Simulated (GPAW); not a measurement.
# Ga2STe monolayer in an electric field, part 3 of 3

Aim: the dipole that a field along the normal induces in Ga2STe monolayer.

GPAW 26.7.0; GPAW, PAW setups; layer in a repeated cell with vacuum, relaxation of atoms and in-plane cell (the session's first sound run).

So far. Step 8 (In a field): The dipole is now 0.00304 e Å, against -0.048 in the run without a field. Step 9 (Field on): The dipole is now 0.0532 e Å, against -0.048 in the run without a field.

## 10. In a field (continued)

Level of this step: GPAW, PAW setups; slab in vacuum (GPAW).

Electrostatic potential energy of an electron (without an applied field's), less the Fermi level, planar mean against z:

```
z (Å)  electrostatic potential energy of an electron (without an applied field's), less the Fermi level, planar mean (eV)
  0.0                                                                                                                4.84
  0.5                                                                                                                5.55
  1.0                                                                                                                5.55
  1.5                                                                                                                5.55
  2.0                                                                                                                5.55
  2.5                                                                                                                5.55
  3.0                                                                                                                5.55
  3.5                                                                                                                5.55
  4.0                                                                                                                5.55
  4.5                                                                                                                5.54
  5.0                                                                                                                5.53
  5.5                                                                                                                5.49
  6.0                                                                                                                5.31
  6.5                                                                                                                4.64
  7.0                                                                                                                2.09
  7.5                                                                                                               -6.25
  8.0                                                                                                               -16.2
  8.5                                                                                                               -8.87
  9.0                                                                                                               -6.72
  9.5                                                                                                               -7.75
 10.0                                                                                                               -1.19
 10.5                                                                                                                1.91
 11.0                                                                                                               0.548
 11.5                                                                                                               -5.59
 12.0                                                                                                               -9.93
 12.5                                                                                                               -11.3
 13.0                                                                                                               -11.1
 13.5                                                                                                              -0.225
 14.0                                                                                                                3.19
 14.5                                                                                                                3.93
 15.0                                                                                                                4.09
 15.5                                                                                                                4.12
 16.0                                                                                                                4.13
 16.5                                                                                                                4.13
 17.0                                                                                                                4.13
 17.5                                                                                                                4.13
 18.0                                                                                                                4.13
 18.5                                                                                                                4.13
 19.0                                                                                                                4.13
 19.5                                                                                                                4.13
 20.0                                                                                                                4.13
 20.5                                                                                                                4.25
```

The dipole is now 0.103 e Å, against -0.048 in the run without a field.

## 11. The series

The members are put on one axis.

This step: induced dipole against applied field (GPAW 26.7.0).

Table of dipole along the normal by field:

| field (V/Å) | dipole along the normal (e·Å) |
| --- | --- |
| -0.200 | -0.147 |
| -0.100 | -0.0971 |
| -0.050 | -0.0721 |
| 0.000 | -0.0477 |
| 0.050 | -0.0220 |
| 0.100 | 0.00304 |
| 0.200 | 0.0532 |
| 0.300 | 0.103 |

## 12. A changed run

One more run, with changed settings.

This step: GPAW, PAW setups; slab in vacuum (GPAW 26.7.0).

The input, run.py:

```python
import json
import numpy as np
from ase import Atoms
from gpaw import GPAW, PW

slab = Atoms(
    ['Te', 'Ga', 'Ga', 'S'],
    positions=[
        [-0.00000, 2.25149, 8.00000],
        [0.00000, -0.00000, 9.37638],
        [0.00000, 0.00000, 11.85089],
        [-0.00000, 2.25149, 12.81958]],
    cell=[[3.8997, -0.0, 0.0], [-1.94985, 3.37723, 0.0], [0.0, 0.0, 20.8196]],
    pbc=[True, True, False])

slab.calc = GPAW(mode=PW(400), xc='PBE', kpts={'size': (1, 1, 1), 'gamma': True},
                 occupations={'name': 'fermi-dirac', 'width': 0.05}, nbands='200%',
                 convergence={'density': 1e-05}, maxiter=100,
                 poissonsolver={'dipolelayer': 'xy'},
                 symmetry={'tolerance': 1e-3}, txt='slab.txt')
result = {}
energy = slab.get_potential_energy()
fermi = slab.calc.get_fermi_level()
v = slab.calc.get_electrostatic_potential().mean((0, 1)) - fermi
n = slab.calc.get_pseudo_density().mean((0, 1))
L = slab.cell[2, 2]
z = np.arange(len(v)) * L / len(v)
low, high = slab.positions[:, 2].min(), slab.positions[:, 2].max()
below, above = np.interp([low - 5.8, high + 5.8], z, v)
slopes = [np.interp(x, z, np.gradient(v, z)) for x in (low - 5.8, high + 5.8)]
eps = np.array([[slab.calc.get_eigenvalues(k, s) for k in range(len(slab.calc.get_ibz_k_points()))]
                for s in range(slab.calc.get_number_of_spins())]) - fermi
top, bottom = eps[eps < 0].max(), eps[eps > 0].min()
dipole = slab.get_dipole_moment()[2]
print(f'energy {energy:.4f} eV, Fermi level {fermi:.4f} eV, dipole {dipole:.5f} e A')
print(f'potential 5.8 A off the faces, from the Fermi level: lower {below:.4f} eV, upper {above:.4f} eV')
print(f'slope of the potential there: lower {slopes[0]:.5f}, upper {slopes[1]:.5f} eV/A')
print(f'nearest levels on the mesh: {top:.4f} and {bottom:.4f} eV')
print('magnetic moment', round(slab.get_magnetic_moment(), 3))
result.update(energy=energy, fermi=fermi, dipole=dipole, below=below, above=above, slopes=slopes, edges=[top, bottom],
              z=z.tolist(), v=v.tolist(), n=n.tolist(), positions=slab.positions.tolist(),
              forces=slab.get_forces(apply_constraint=False).tolist(), moments=slab.get_magnetic_moments().tolist())
json.dump(result, open('result.json', 'w'))
```

The run is started by

```bash
$ OMP_NUM_THREADS=1 OPENBLAS_NUM_THREADS=1 python run.py
```

What it wrote:

```text
energy -0.5541 eV, Fermi level -1.5092 eV, dipole -0.07612 e A
potential 5.8 A off the faces, from the Fermi level: lower 5.0572 eV, upper 6.0949 eV
slope of the potential there: lower 0.00003, upper -0.00008 eV/A
nearest levels on the mesh: -0.6106 and 0.5756 eV
magnetic moment 0.0
```

The job ended after 6 s (1 thread of Arm Neoverse V1, shared host; peak memory 0.17 GiB).

The run finished. A setting was moved off its sound value on purpose, so it serves as a test and not as the result.

The fault put into the input: one k-point (kpts = [1, 1]).

Side by side:

| quantity | this run | sound run | difference |
| --- | --- | --- | --- |
| dipole along the normal (e·Å) | -0.076122 | -0.047667 | -0.0285 |
| upper work function (eV) | 6.0949 | 5.0797 | 1.02 |
| lower work function (eV) | 5.0572 | 4.4330 | 0.624 |
| upper ionisation energy (eV) | 6.7055 | 5.5698 | 1.14 |

The two runs differ clearly in the dipole along the normal: -0.0761 e·Å against -0.0477 e·Å.

## 13. Summary of results

```yaml
work_function_upper_and_lower_face_fermi_level_placed_in_the_gap_by_the_smearing: 5.080 and 4.433 eV
ionisation_energy_from_the_upper_face_highest_filled_level_on_the_mesh: 5.57 eV
electron_affinity_from_the_upper_face_lowest_empty_kohn_sham_level_on_the_mesh: 4.62 eV
dipole_along_the_normal: -0.0477 e Å
induced_dipole_per_field: 0.501 e Å per V/Å
out_of_plane_polarisability_per_area_alpha_eps_0_a: 6.89 Å
```

What this shows: The field induces 0.501 e Å per V/Å, a polarisable thickness α/(ε0 A) of 6.89 Å beside 4.82 Å between the outermost nuclei. A perfect conductor would give the distance between its two image planes; a dielectric of thickness t gives t(1 - 1/ε). The two faces differ by 0.65 eV, the step that the slab's dipole makes (e p/(ε0 A) gives 0.65 eV), so the dipole layer is needed. The levels nearest the Fermi level on the mesh lie 0.945 eV apart, so the slab is gapped there: the smearing puts the Fermi level inside the gap, and from either face the ionisation energy is the work function plus 0.49 eV. Both are Kohn-Sham levels on the mesh, and semilocal gaps are too small, so the affinity tends to come out too large and the ionisation energy too small. The induced dipole is linear in the field over this range. With elements this heavy, spin-orbit coupling can move band edges by tenths of an eV. The relaxation of atoms and cell ran in a fully periodic cell without the dipole layer, so the atoms of this polar layer felt a small spurious field. The layer's cell and atoms come from the relaxation; spin-orbit coupling and temperature are left out.

[Logs are printed without paths, hosts, clocks, repeated set-up lines and the standing remarks that a program may print on its own settings, such as how far it seeks lower states.]

[Hosts, paths, dates, database ids (printed as entryN), source tags and the programs' standing remarks are cut or masked in the printed files.]
